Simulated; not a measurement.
# W2C monolayer: modes against uniaxial strain along a, the zigzag direction, with the width clamped, part 2 of 3

Aim: how do the optical modes of W2C monolayer shift and split under this strain?

DFT PBE, scalar-relativistic, plane waves, PAW; PAW set soft_1.

So far: Starting point; A rough relaxation first; Bringing the structure to rest.

**4. Tight relaxation**

Phonons need small forces and stress, so the relaxation is finished with tight tolerances on 18×18×1 k points.

Input file input.yaml:

```yaml
crystal:
  lattice:
    - [2.8759148735, 0.0, 0.0]
    - [-1.4379574367, 2.4906153396, 0.0]
    - [0.0, 0.0, 28.6]
  atoms:
    - { symbol: C, position: [0.0, 0.0, 0.3496503497] }
    - { symbol: W, position: [0.3333333333, 0.6666666667, 0.3958610349] }
    - { symbol: W, position: [0.6666666667, 0.3333333333, 0.3034396644] }
  periodic: [true, true, false]
kpoints:
  mp_grid: { grid: [18, 18, 1] }
hamiltonian:
  xc: pbe
  pseudopotentials: { kind: paw, paw: { folder: soft_1 } }
scf:
  occupations: { method: methfessel_paxton, width: 0.2 }
output:
  forces: true
  stress: true
  eigenvalues: true
  write_density: true
  write_potential: true
  elf: true
  volumetric_format: npy
relax:
  adjacent_minimum: "off"
  f_tol: 0.001
  max_steps: 60
  cell: { stress_2d_tol: 0.002 }
```

The run is started by

```sh
$ dft run input.yaml --threads 4 --pin off --max-ram 16384MiB --backend cpu --events-out ev --progress --plain --runs-dir out
```

Numbers of over 12 decimals in the logs are rounded to 6 here.

Log:

```text
[...]
Crystal: 3 atoms, lattice volume = 204.856 Å³
Basis set: ecut = 420 eV, 3995 PW (Γ), exchange–correlation on 40×40×384 points (8 copies of the dense FFT grid, shifted against one another)
Bands: 20, of which v1, the nominal top of the filled ones, is band 16 counted from 1 (15 counted from 0)
Symmetry: 12 space group operations
[...]
k-points: 37 of 324
[...]
--- Relaxed structure (4 steps of the walk, 3 accepted, 1 SCFs on fresh bases) ---
[...]
cell:  # Å, volume = 204.5731 Å³
    - [2.873928, -2.884764195148108e-11, 0]
    - [-1.436964, 2.488895, 0]
    - [0, 0, 28.6]
  atoms:
    - { symbol: C, position: [0, 0, 0.349650] }
    - { symbol: W, position: [0.333333, 0.666667, 0.395966] }
    - { symbol: W, position: [0.666667, 0.333333, 0.303335] }
[key lines of the parts left out:]
SCF converged after 6 iterations
Free energy (F): -21019.722798 eV
Fermi energy:    -5.200163 eV
P = ½ c Tr σ = -0.0009 N/m
```

It took 14 s on 4 threads of Arm Neoverse V2, shared host; peak memory 0.55 GiB; 52 s of CPU time.

Little changed from the start: no atom moved by 0.005 Å and no cell edge by 0.1 %.

This step gave:

```yaml
area_per_atom: 2.384 Å²
```

Valence density in the ac plane at fractional y = 0.000, with atoms of C within 0.2 Å of it. It is the smooth field of the valence electrons, not physical close to the nuclei.

Values in e/Å³, 24 rows by 15 columns, each cell a mean:
```
0.0 0.0 0.0 0.0 0.0 0.0 0.0 0.0 0.0 0.0 0.0 0.0 0.0 0.0 0.0
0.0 0.0 0.0 0.0 0.0 0.0 0.0 0.0 0.0 0.0 0.0 0.0 0.0 0.0 0.0
0.0 0.0 0.0 0.0 0.0 0.0 0.0 0.0 0.0 0.0 0.0 0.0 0.0 0.0 0.0
0.0 0.0 0.0 0.0 0.0 0.0 0.0 0.0 0.0 0.0 0.0 0.0 0.0 0.0 0.0
0.0 0.0 0.0 0.0 0.0 0.0 0.0 0.0 0.0 0.0 0.0 0.0 0.0 0.0 0.0
0.0 0.0 0.0 0.0 0.0 0.0 0.0 0.0 0.0 0.0 0.0 0.0 0.0 0.0 0.0
0.0 0.0 0.0 0.0 0.0 0.0 0.0 0.0 0.0 0.0 0.0 0.0 0.0 0.0 0.0
0.0 0.0 0.0 0.0 0.0 0.0 0.0 0.0 0.0 0.0 0.0 0.0 0.0 0.0 0.0
0.0 0.0 0.0 0.0 0.0 0.0 0.0 0.0 0.0 0.0 0.0 0.0 0.0 0.0 0.0
0.0 0.0 0.0 0.0 0.0 0.0 0.0 0.0 0.0 0.0 0.0 0.0 0.0 0.0 0.0
0.0 0.0 0.0 0.0 0.0 0.0 0.0 0.0 0.0 0.0 0.0 0.0 0.0 0.0 0.0
0.0 0.0 0.0 0.0 0.0 0.0 0.0 0.0 0.0 0.0 0.0 0.0 0.0 0.0 0.0
0.0 0.0 0.0 0.0 0.0 0.0 0.0 0.0 0.0 0.0 0.0 0.0 0.0 0.0 0.0
0.1 0.1 0.1 0.2 0.2 0.2 0.2 0.2 0.2 0.2 0.2 0.2 0.2 0.1 0.1
0.5 0.5 0.5 0.5 0.5 0.7 0.9 1.0 1.0 0.9 0.7 0.5 0.5 0.5 0.5
1.6 1.6 1.4 1.1 0.7 0.5 0.4 0.3 0.3 0.4 0.5 0.7 1.1 1.4 1.6
0.5 0.5 0.5 0.5 0.5 0.7 0.9 1.0 1.0 0.9 0.7 0.5 0.5 0.5 0.5
0.2 0.2 0.2 0.2 0.2 0.2 0.2 0.3 0.3 0.2 0.2 0.2 0.2 0.2 0.2
0.0 0.0 0.0 0.0 0.0 0.0 0.0 0.0 0.0 0.0 0.0 0.0 0.0 0.0 0.0
0.0 0.0 0.0 0.0 0.0 0.0 0.0 0.0 0.0 0.0 0.0 0.0 0.0 0.0 0.0
0.0 0.0 0.0 0.0 0.0 0.0 0.0 0.0 0.0 0.0 0.0 0.0 0.0 0.0 0.0
0.0 0.0 0.0 0.0 0.0 0.0 0.0 0.0 0.0 0.0 0.0 0.0 0.0 0.0 0.0
0.0 0.0 0.0 0.0 0.0 0.0 0.0 0.0 0.0 0.0 0.0 0.0 0.0 0.0 0.0
0.0 0.0 0.0 0.0 0.0 0.0 0.0 0.0 0.0 0.0 0.0 0.0 0.0 0.0 0.0
```
Columns run along a (2.9 Å), rows up along c (28.6 Å). Atoms in or near the plane, at fractional coordinates: C at (0.00, 0.35).

Electrostatic potential energy in the ac plane at fractional y = 0.000, with atoms of C within 0.2 Å of it. With pseudopotentials it is smooth inside the atoms' cores, unlike the true potential.

Values in eV, 24 rows by 15 columns, each cell a mean:
```
  0   0   0   0   0   0   0   0   0   0   0   0   0   0   0
  0   0   0   0   0   0   0   0   0   0   0   0   0   0   0
  0   0   0   0   0   0   0   0   0   0   0   0   0   0   0
  0   0   0   0   0   0   0   0   0   0   0   0   0   0   0
  0   0   0   0   0   0   0   0   0   0   0   0   0   0   0
  0   0   0   0   0   0   0   0   0   0   0   0   0   0   0
  0   0   0   0   0   0   0   0   0   0   0   0   0   0   0
  0   0   0   0   0   0   0   0   0   0   0   0   0   0   0
  0   0   0   0   0   0   0   0   0   0   0   0   0   0   0
  0   0   0   0   0   0   0   0   0   0   0   0   0   0   0
  0   0   0   0   0   0   0   0   0   0   0   0   0   0   0
  0   0   0   0   0   0   0   0   0   0   0   0   0   0   0
  0   0   0   0   0   0   0  -1  -1   0   0   0   0   0   0
 -1  -1  -2  -3  -4  -6  -7  -8  -8  -7  -6  -4  -3  -2  -1
 -8  -8  -8 -10 -14 -19 -24 -25 -25 -24 -19 -14 -10  -8  -8
-26 -26 -25 -22 -12  -9  -9  -9  -9  -9  -9 -12 -22 -25 -26
 -9  -9  -9 -10 -14 -19 -23 -24 -24 -23 -19 -14 -10  -9  -9
 -1  -2  -2  -3  -5  -7  -8  -9  -9  -8  -7  -5  -3  -2  -2
  0   0   0   0   0   0  -1  -1  -1  -1   0   0   0   0   0
  0   0   0   0   0   0   0   0   0   0   0   0   0   0   0
  0   0   0   0   0   0   0   0   0   0   0   0   0   0   0
  0   0   0   0   0   0   0   0   0   0   0   0   0   0   0
  0   0   0   0   0   0   0   0   0   0   0   0   0   0   0
  0   0   0   0   0   0   0   0   0   0   0   0   0   0   0
```
Columns run along a (2.9 Å; values clipped at the 3rd and 97th percentile), rows up along c (28.6 Å). Atoms in or near the plane, at fractional coordinates: C at (0.00, 0.35).

ELF in the ac plane at fractional y = 0.000, with atoms of C within 0.2 Å of it. It is the smooth field of the valence electrons, not physical close to the nuclei.

Values, 24 rows by 15 columns, each cell a mean:
```
0.00 0.00 0.00 0.00 0.00 0.00 0.00 0.00 0.00 0.00 0.00 0.00 0.00 0.00 0.00
0.00 0.00 0.00 0.00 0.00 0.00 0.00 0.00 0.00 0.00 0.00 0.00 0.00 0.00 0.00
0.00 0.00 0.00 0.00 0.00 0.00 0.00 0.00 0.00 0.00 0.00 0.00 0.00 0.00 0.00
0.00 0.00 0.00 0.00 0.00 0.00 0.00 0.00 0.00 0.00 0.00 0.00 0.00 0.00 0.00
0.00 0.00 0.00 0.00 0.00 0.00 0.00 0.00 0.00 0.00 0.00 0.00 0.00 0.00 0.00
0.00 0.00 0.00 0.00 0.00 0.00 0.00 0.00 0.00 0.00 0.00 0.00 0.00 0.00 0.00
0.00 0.00 0.00 0.00 0.00 0.00 0.00 0.00 0.00 0.00 0.00 0.00 0.00 0.00 0.00
0.00 0.00 0.00 0.00 0.00 0.00 0.00 0.00 0.00 0.00 0.00 0.00 0.00 0.00 0.00
0.00 0.00 0.00 0.00 0.00 0.00 0.00 0.00 0.00 0.00 0.00 0.00 0.00 0.00 0.00
0.00 0.00 0.00 0.00 0.00 0.00 0.00 0.00 0.00 0.00 0.00 0.00 0.00 0.00 0.00
0.00 0.00 0.00 0.00 0.00 0.00 0.00 0.00 0.00 0.00 0.00 0.00 0.00 0.00 0.00
0.02 0.02 0.02 0.02 0.01 0.01 0.01 0.01 0.01 0.01 0.01 0.01 0.02 0.02 0.02
0.32 0.31 0.28 0.23 0.18 0.14 0.11 0.10 0.10 0.11 0.14 0.18 0.23 0.28 0.31
0.70 0.68 0.61 0.50 0.38 0.28 0.22 0.20 0.20 0.22 0.28 0.38 0.50 0.61 0.68
0.53 0.51 0.44 0.33 0.25 0.26 0.32 0.36 0.36 0.32 0.26 0.25 0.33 0.44 0.51
0.30 0.39 0.62 0.73 0.67 0.48 0.30 0.20 0.20 0.30 0.48 0.67 0.73 0.62 0.39
0.54 0.52 0.45 0.34 0.26 0.26 0.31 0.36 0.36 0.31 0.26 0.26 0.34 0.45 0.52
0.69 0.67 0.61 0.50 0.37 0.28 0.23 0.21 0.21 0.23 0.28 0.37 0.50 0.61 0.67
0.35 0.34 0.30 0.25 0.20 0.15 0.12 0.10 0.10 0.12 0.15 0.20 0.25 0.30 0.34
0.03 0.02 0.02 0.02 0.02 0.01 0.01 0.01 0.01 0.01 0.01 0.02 0.02 0.02 0.02
0.00 0.00 0.00 0.00 0.00 0.00 0.00 0.00 0.00 0.00 0.00 0.00 0.00 0.00 0.00
0.00 0.00 0.00 0.00 0.00 0.00 0.00 0.00 0.00 0.00 0.00 0.00 0.00 0.00 0.00
0.00 0.00 0.00 0.00 0.00 0.00 0.00 0.00 0.00 0.00 0.00 0.00 0.00 0.00 0.00
0.00 0.00 0.00 0.00 0.00 0.00 0.00 0.00 0.00 0.00 0.00 0.00 0.00 0.00 0.00
```
Columns run along a (2.9 Å), rows up along c (28.6 Å). Atoms in or near the plane, at fractional coordinates: C at (0.00, 0.35).

The largest force component left is 0.010 meV/Å, within the tolerances set.

**5. Zone-centre response at rest**

The force constants come from the linear response of the density to a displacement.

The modes at rest are the reference of the series.

input.yaml, the sections that differ from step 4:

```yaml
crystal:
  lattice:
    - [2.8739283236, 0.0, 0.0]
    - [-1.4369641618, 2.4888949369, 0.0]
    - [0.0, 0.0, 28.6]
  atoms:
    - { symbol: C, position: [0.0, 0.0, 0.3496503497] }
    - { symbol: W, position: [0.3333333333, 0.6666666667, 0.395965656] }
    - { symbol: W, position: [0.6666666667, 0.3333333333, 0.3033350434] }
  periodic: [true, true, false]
output:
  eigenvalues: true
phonons:
  method: dfpt
# kpoints, hamiltonian, scf: as in step 4
# relax: removed
```

Log:

```text
Warning: crystal.symmetry: narrowed to the stabiliser of the run's FFT grids — unitary ops 12 → 6. A phonons.method: dfpt run fills in the rows of the dynamical matrix that it does not solve by its symmetry operations, which is exact only for operations that map its FFT grids onto themselves: filled in by any other, the frequencies could depend on the order in which like atoms are typed, or, by more than the grids' own error, on where the crystal sits among the grids' points. Excluded: 6 operations. The run can therefore solve more perturbations, solve them on more k-points, or both, and cost more. [rest of the remark cut]
[...]
Crystal: 3 atoms, lattice volume = 204.573 Å³
Basis set: ecut = 420 eV, 3995 PW (Γ), exchange–correlation on 40×40×384 points (8 copies of the dense FFT grid, shifted against one another)
Bands: 20, of which v1, the nominal top of the filled ones, is band 16 counted from 1 (15 counted from 0)
Symmetry: 12 space group operations
k-points: 91 of 324 (irreducible under 2 space group operations, time reversal used)
[...]
SCF iter   1: F=—  HF=-21022.484030 eV  |F-HF|=—  |Δ(HF+E_count)|=         —  Δρ=5.41e-2  dr2=1.36e1  ethr=3.10e-3  ⟨swp⟩=11.9  Hψ=33025  notcnv=0
automatic band count: the SCF goes on with 24 bands, as 20 were too few: they end inside the smearing window of the response
[...]
SCF iter   2: F=—  HF=-21024.757049 eV  |F-HF|=—  |Δ(HF+E_count)|=    2.27e0  S|Δr|=    0.00e0  Δρ=7.15e-2  dr2=2.68e1  ethr=3.10e-3  ⟨swp⟩=5.5  Hψ=7587  notcnv=0  defer=246
[...]
SCF iter  12: F=-21019.722798 eV  HF=-21019.722798 eV  |F-HF|=7.28e-11  |Δ(HF+E_count)|=  3.78e-10  S|Δr|=    0.00e0  Δρ=2.91e-8  dr2=2.23e-12  ethr=1.00e-12  ⟨swp⟩=25.1  Hψ=21732  notcnv=0
SCF 1 converged in 12 iterations: F = -21019.722798 eV  dr2 = 2.23e-12
[...]
DFPT response loops at Γ: preconditioner auto → none (partly filled bands, converged f_vac=0.743); β = 0.50; Broyden in place of MSR1
SCF converged after 12 iterations
[...]
Free energy (F): -21019.722798 eV
[...]
Internal energy: -21019.722581 eV  (E = F + TS)
E sigma→0 (E₀):  -21019.722744 eV
Entropy (-TS):   -0.000217 eV (-0.072 meV/atom)
Fermi energy:    -5.200162 eV
[...]
--- Band table (eV; the first three rows and the last of 91) ---
  k-point 0: bands = [... 12 lower, -8.9393, -6.1986, -6.1356, -5.9886, -5.9886, -3.9259, -3.9259, -3.5795, ... 4 higher]
  k-point 1: bands = [... 12 lower, -8.8540, -6.2992, -6.1574, -6.0558, -5.8841, -4.2691, -4.1057, -3.5264, ... 4 higher]
  k-point 2: bands = [... 12 lower, -8.6692, -6.6351, -6.5152, -5.9003, -5.5757, -4.5149, -4.2930, -3.5088, ... 4 higher]
  k-point 90: bands = [... 12 lower, -7.6524, -6.8451, -6.5689, -5.7834, -4.2717, -3.3481, -2.2269, -1.1216, ... 4 higher]
--- Phonons (Γ-DFPT): 6 representative perturbations + reference, on 91 of 324 k-points (Σ response iterations 32) ---
  ASR residual: 4.505e-5 → 0.000e0 eV/Å²; symmetrization residual: 1.143e-5 eV/Å²
  The last average, over the group as it would stand without the narrowing to the FFT grids, took up to 9.682e-7 eV/Å² of the zone centre's force constants
  ASR residual per site (eV/Å²): 4.50e-5 2.94e-5 2.74e-5
  Γ frequencies (cm⁻¹): 0.00 0.00 0.00 93.60 93.60 157.34 579.33 579.33 713.17
  non-analytic LO–TO correction: not included (Born effective charges unavailable; polar crystals: no LO–TO splitting at Γ)
```

Wall time 73 s (4 threads); peak memory 1.4 GiB; 4.7 min of CPU time.

Numbers from this step:

| Quantity | Value |
| --- | --- |
| sum-rule residual before enforcement | 4.50e-5 eV/Å² |
| point group | -3m |
| highest optical mode at the zone centre (no LO-TO term) | 713.2 cm⁻¹ |
| lowest optical zone-centre mode | 93.6 cm⁻¹ |

Patterns of degenerate modes are one choice out of their space. The modes at Γ (shares of kinetic energy by element, %):

```tsv
mode	frequency (cm⁻¹)	symmetry	C %	W %
1	0.0	acoustic	3	97
2	0.0	acoustic	3	97
3	0.0	acoustic	3	97
4	93.6	Eg	0	100
5	93.6	Eg	0	100
6	157.3	A1g	0	100
7	579.3	Eu	97	3
8	579.3	Eu	97	3
9	713.2	A2u	97	3
```

Displacements in mode 5 (93.6 cm⁻¹), the largest set to 1:
```
C1   0.00  0.00  0.00
W2   1.00 -0.01  0.00
W3  -1.00  0.01  0.00
```

Displacements in mode 8 (579.3 cm⁻¹), the largest set to 1:
```
C1   1.00  0.00  0.00
W2  -0.03  0.00  0.00
W3  -0.03  0.00  0.00
```

Before it was imposed, the acoustic sum rule was missed by 4.5e-5 eV/Å². Small misses are needed for a sound result but don't prove that mesh and cutoff are converged. The lowest optical mode is real, 93.6 cm⁻¹.

**6. A member of the series: uniaxial strain of +5 % along a, the zigzag direction, with the width clamped**

The cell takes a uniaxial strain of +5 % along a, the zigzag direction, with the width clamped. The cell is held, and the atoms relax in it.

input.yaml, the sections that differ from step 5:

```yaml
crystal:
  lattice:
    - [3.0176247396, 0.0, 0.0]
    - [-1.5088123698, 2.4888949369, 0.0]
    - [0.0, 0.0, 28.6]
  atoms:
    - { symbol: C, position: [0.0, 0.0, 0.3496503497] }
    - { symbol: W, position: [0.3398332535, 0.6796665069, 0.3939883851] }
    - { symbol: W, position: [0.6601667465, 0.3203334931, 0.3053123143] }
  periodic: [true, true, false]
output:
  forces: true
  stress: true
  eigenvalues: true
relax:
  adjacent_minimum: "off"
  f_tol: 0.001
  max_steps: 60
# kpoints, hamiltonian, scf: as in step 5
# phonons: removed
```

Log:

```text
[...]
--- Relaxed structure (6 steps of the walk, 6 accepted, 0 SCFs on fresh bases) ---
  F+E_penalty+E_count = -21019.63414046 eV   max|allowed force component| = 1.201e-4 eV/Å
  cell:  # Å, volume = 214.8018 Å³
    - [3.0176247396, 0.0, 0.0]
    - [-1.5088123698, 2.4888949369, 0.0]
    - [0.0, 0.0, 28.6]
  atoms:
    - { symbol: C, position: [0, 0, 0.3496503497] }
    - { symbol: W, position: [0.339803, 0.679606, 0.393420] }
    - { symbol: W, position: [0.660197, 0.320394, 0.305881] }
[key lines of the parts left out:]
SCF converged after 2 iterations
Free energy (F): -21019.634140 eV
Fermi energy:    -5.172260 eV
P = ½ c Tr σ = -2.7552 N/m
```

Elapsed: 31 s, on 4 threads; peak memory 0.69 GiB; 2.1 min of CPU time.

Relaxation path:

```tsv
step	energy less that of the first step (eV)	largest force component (eV/Å)
1	0.0000	0.1940
2	-0.0029	0.0516
3	-0.0032	0.0116
4	-0.0032	0.0065
5	-0.0032	0.0001
6	-0.0032	0.0001
```

The run keeps the 4 symmetry operations that it works with, so distortions that break them were not tested.

The atoms that moved most (Å):

```tsv
atom	dx	dy	dz	length
W2	0.000	0.000	-0.016	0.016
W3	0.000	0.000	0.016	0.016
```

The relaxed structure:

```xyz
3
Lattice="3.0176 0.0000 0.0000 -1.5088 2.4889 0.0000 0.0000 0.0000 28.6000" Properties=species:S:1:pos:R:3
C     0.0000    0.0000   10.0000
W     0.0000    1.6915   11.2518
W     1.5088    0.7974    8.7482
```

Numbers from this step:

| Item | Value |
| --- | --- |
| area per atom | 2.504 Å² |

The largest force component left is 0.12 meV/Å.

**7. Modes of this member: uniaxial strain of +5 % along a, the zigzag direction, with the width clamped**

The zone-centre modes follow for uniaxial strain of +5 % along a, the zigzag direction, with the width clamped.

input.yaml, the sections that differ from step 6:

```yaml
crystal:
  lattice:
    - [3.0176247396, 0.0, 0.0]
    - [-1.5088123698, 2.4888949369, 0.0]
    - [0.0, 0.0, 28.6]
  atoms:
    - { symbol: C, position: [0.0, 0.0, 0.3496503497] }
    - { symbol: W, position: [0.3398028272, 0.6796056544, 0.393419776] }
    - { symbol: W, position: [0.6601971728, 0.3203943456, 0.3058809234] }
  periodic: [true, true, false]
output:
  eigenvalues: true
phonons:
  method: dfpt
# kpoints, hamiltonian, scf: as in step 6
# relax: removed
```

Log:

```text
[...]
Crystal: 3 atoms, lattice volume = 214.802 Å³
Basis set: ecut = 420 eV, 4147 PW (Γ), exchange–correlation on 48×48×384 points (8 copies of the dense FFT grid, shifted against one another)
Bands: 20, of which v1, the nominal top of the filled ones, is band 16 counted from 1 (15 counted from 0)
Symmetry: 4 space group operations
k-points: 91 of 324 (irreducible under 2 space group operations, time reversal used)
[...]
SCF iter   1: F=—  HF=-21022.408057 eV  |F-HF|=—  |Δ(HF+E_count)|=         —  Δρ=5.24e-2  dr2=1.35e1  ethr=3.10e-3  ⟨swp⟩=11.5  Hψ=32828  notcnv=0
[...]
SCF iter  11: F=-21019.634140 eV  HF=-21019.634140 eV  |F-HF|=6.91e-11  |Δ(HF+E_count)|=   1.42e-9  S|Δr|=    0.00e0  Δρ=7.41e-8  dr2=9.65e-12  ethr=1.00e-12  ⟨swp⟩=24.0  Hψ=24654  notcnv=0
SCF 1 converged in 11 iterations: F = -21019.634140 eV  dr2 = 9.65e-12
[...]
SCF converged after 11 iterations
[...]
Free energy (F): -21019.634140 eV
[...]
Internal energy: -21019.637476 eV  (E = F + TS)
E sigma→0 (E₀):  -21019.634974 eV
Entropy (-TS):   0.003336 eV (1.112 meV/atom)
Fermi energy:    -5.172264 eV
[...]
--- Band table (eV; the first three rows and the last of 91) ---
  k-point 0: bands = [... 12 lower, -8.3048, -6.6891, -6.2408, -6.2064, -5.7109, -4.4530, -4.3293, -3.9589, ... 4 higher]
  k-point 1: bands = [... 12 lower, -8.2466, -6.5879, -6.3887, -6.1165, -5.8582, -4.6108, -4.5138, -3.7723, ... 4 higher]
  k-point 2: bands = [... 12 lower, -8.1093, -6.7204, -6.3694, -6.2908, -5.8509, -4.7856, -4.6284, -3.4984, ... 4 higher]
  k-point 90: bands = [... 12 lower, -7.7486, -6.9454, -6.6648, -5.6229, -4.1965, -3.4600, -2.2633, -2.1482, ... 4 higher]
  ° read free of the cell's end (the report's vacuum.weakly_bound_levels)
[...]
ASR residual: 1.047e-4 → 0.000e0 eV/Å²; symmetrization residual: 3.839e-6 eV/Å²
[...]
ASR residual per site (eV/Å²): 1.05e-4 1.58e-5 1.58e-5
  Γ frequencies (cm⁻¹): 0.00 0.00 0.00 90.68 97.31 140.81 609.29 621.23 693.23
[...]
```

Wall time 1.9 min (4 threads); peak memory 1.5 GiB; 7.1 min of CPU time.

This step gave:

| Item | Value |
| --- | --- |
| sum-rule residual before enforcement | 1.05e-4 eV/Å² |
| point group | 2/m |
| highest optical mode at the zone centre (no LO-TO term) | 693.2 cm⁻¹ |
| lowest optical zone-centre mode | 90.68 cm⁻¹ |

Patterns of degenerate modes are one choice out of their space. The modes at Γ (shares of kinetic energy by element, %):

```tsv
mode	frequency (cm⁻¹)	symmetry	C %	W %
1	0.0	acoustic	3	97
2	0.0	acoustic	3	97
3	0.0	acoustic	3	97
4	90.7	Bg	0	100
5	97.3	Ag	0	100
6	140.8	Ag	0	100
7	609.3	Au	97	3
8	621.2	Bu	97	3
9	693.2	Bu	97	3
```

The lowest optical mode is real, 90.7 cm⁻¹, and the highest lies at 693.2 cm⁻¹.

For the highest optical mode at the zone centre (no LO-TO term), step 5 gave 713 cm⁻¹; this run, with strain 5 %, gives 693 cm⁻¹ (-3 %).

[end of part 2 of 3]

[Logs are printed without paths, hosts, clocks, repeated set-up lines and the standing remarks that a program may print on its own settings, such as how far it seeks lower states.]

[Hosts, paths, dates, database ids (printed as entryN), source tags and the programs' standing remarks are cut or masked in the printed files.]
